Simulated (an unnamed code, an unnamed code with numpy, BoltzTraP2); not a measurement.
## Rb3SBr (invented, antiperovskite type): Seebeck coefficient, 600 K against p-type doping, fitted and tested on a withheld row

System: Rb3SBr (invented, antiperovskite type), 1 Br, 1 S and 3 Rb in the cell, space group Pm-3m. Cell as run: a = 6.080, b = 6.080, c = 6.080 Å, angles 90.0, 90.0, 90.0°, 5 atoms. From the study “Rb3SBr (invented, antiperovskite type): band edges, effective masses and transport”.

Method: DFT LDA, scalar-relativistic, plane waves, PAW (unnamed code). Settings shared by all rows: cutoff 420 eV. The valence top is 3-fold degenerate, so holes have several branches whose masses depend on direction. Spin–orbit coupling, left out here, would split a branch off, which lowers the hole density of states and the p-type Seebeck coefficient. Semilocal functionals usually give gaps that are too small, and light masses that are too light along with them. Spin–orbit coupling is left out, which can shift and split bands of the heavier elements. The structure was built on a prototype and is not known to exist; its stability against other structures was not tested.

Boltzmann transport in rigid bands with a constant relaxation time, without phonon drag. Mean of the diagonal.

The table, with one value held back:

| p-type doping (cm⁻³) | Seebeck coefficient, 600 K (μV/K) |
| --- | --- |
| 1.000e17 | 941.7 |
| 1.000e18 | 771.6 |
| 3.000e18 | ? |
| 1.000e19 | 573.6 |
| 3.000e19 | 479.2 |
| 1.000e20 | 376.4 |
| 3.000e20 | 284.4 |
| 1.000e21 | 188.1 |

Choose a law, fit it, and give the withheld Seebeck coefficient, 600 K (p-type doping = 3.000e18 cm⁻³).

**Law.** For a non-degenerate semiconductor the Seebeck coefficient moves by (k/e) ln 10 = 198 μV/K for each decade of carriers, a straight line in log10 n. Only rows with |S| over 200 μV/K (a picked bound, near the onset of degeneracy) and past any maximum of |S| are used. In symbols, S = c0 + c1 log10 n, with Seebeck coefficient, 600 K in μV/K.

**Fit.** Least squares on 6 rows: the means are 18.9923 for log10 n and 571.15 for the value; the sums about the means are Sxx = 8.40871 and Sxy = -1603.69. So c1 = Sxy/Sxx = -190.718 and c0 = 571.15 − c1 × 18.9923 = 4193.33.

| p-type doping (cm⁻³) | log10 n | computed | fit | computed − fit |
| --- | --- | --- | --- | --- |
| 1.000e17 | 17 | 941.7 | 951.12 | -9.42 |
| 1.000e18 | 18 | 771.6 | 760.41 | 11.19 |
| 1.000e19 | 19 | 573.6 | 569.69 | 3.91 |
| 3.000e19 | 19.477 | 479.2 | 478.72 | 0.48 |
| 1.000e20 | 20 | 376.4 | 378.97 | -2.57 |
| 3.000e20 | 20.477 | 284.4 | 288.00 | -3.60 |

The slope is -191 μV/K a decade, 96 % of the non-degenerate 198.

**Prediction.** At p-type doping = 3.000e18 cm⁻³, log10 n = 18.477, so the law predicts 669.43 μV/K. The computed value is 677.2 μV/K, 7.77 above the prediction (1.2 % of it). The row lies between fitted rows, so this is an interpolation. The miss is about equal to the rms residual of the fit, 6.44.

Measured cost of this study's runs, whether or not they are used above (unnamed code, LDA, Rb3SBr, 5 atoms, cutoff 420 eV), all on 4 threads of Arm Neoverse V2, shared host:

| run | k-mesh | dense mesh | runs | wall time |
| --- | --- | --- | --- | --- |
| SCF | 4×4×4 | – | 1 | 1.2 s |
| cell relaxation | 4×4×4 | – | 1 | 8.9 s |
| cell relaxation | 6×6×6 | – | 2 | 3.9 to 5.8 s each |
| SCF, dense-mesh levels and bands, from a saved state | 6×6×6 | 8×8×8 | 1 | 6.5 s |
| SCF and states at listed k-points, from a saved state | 6×6×6 | – | 1 | 10 s |

[Hosts, paths, dates, database ids (printed as entryN), source tags and the programs' standing remarks are cut or masked in the printed files.]
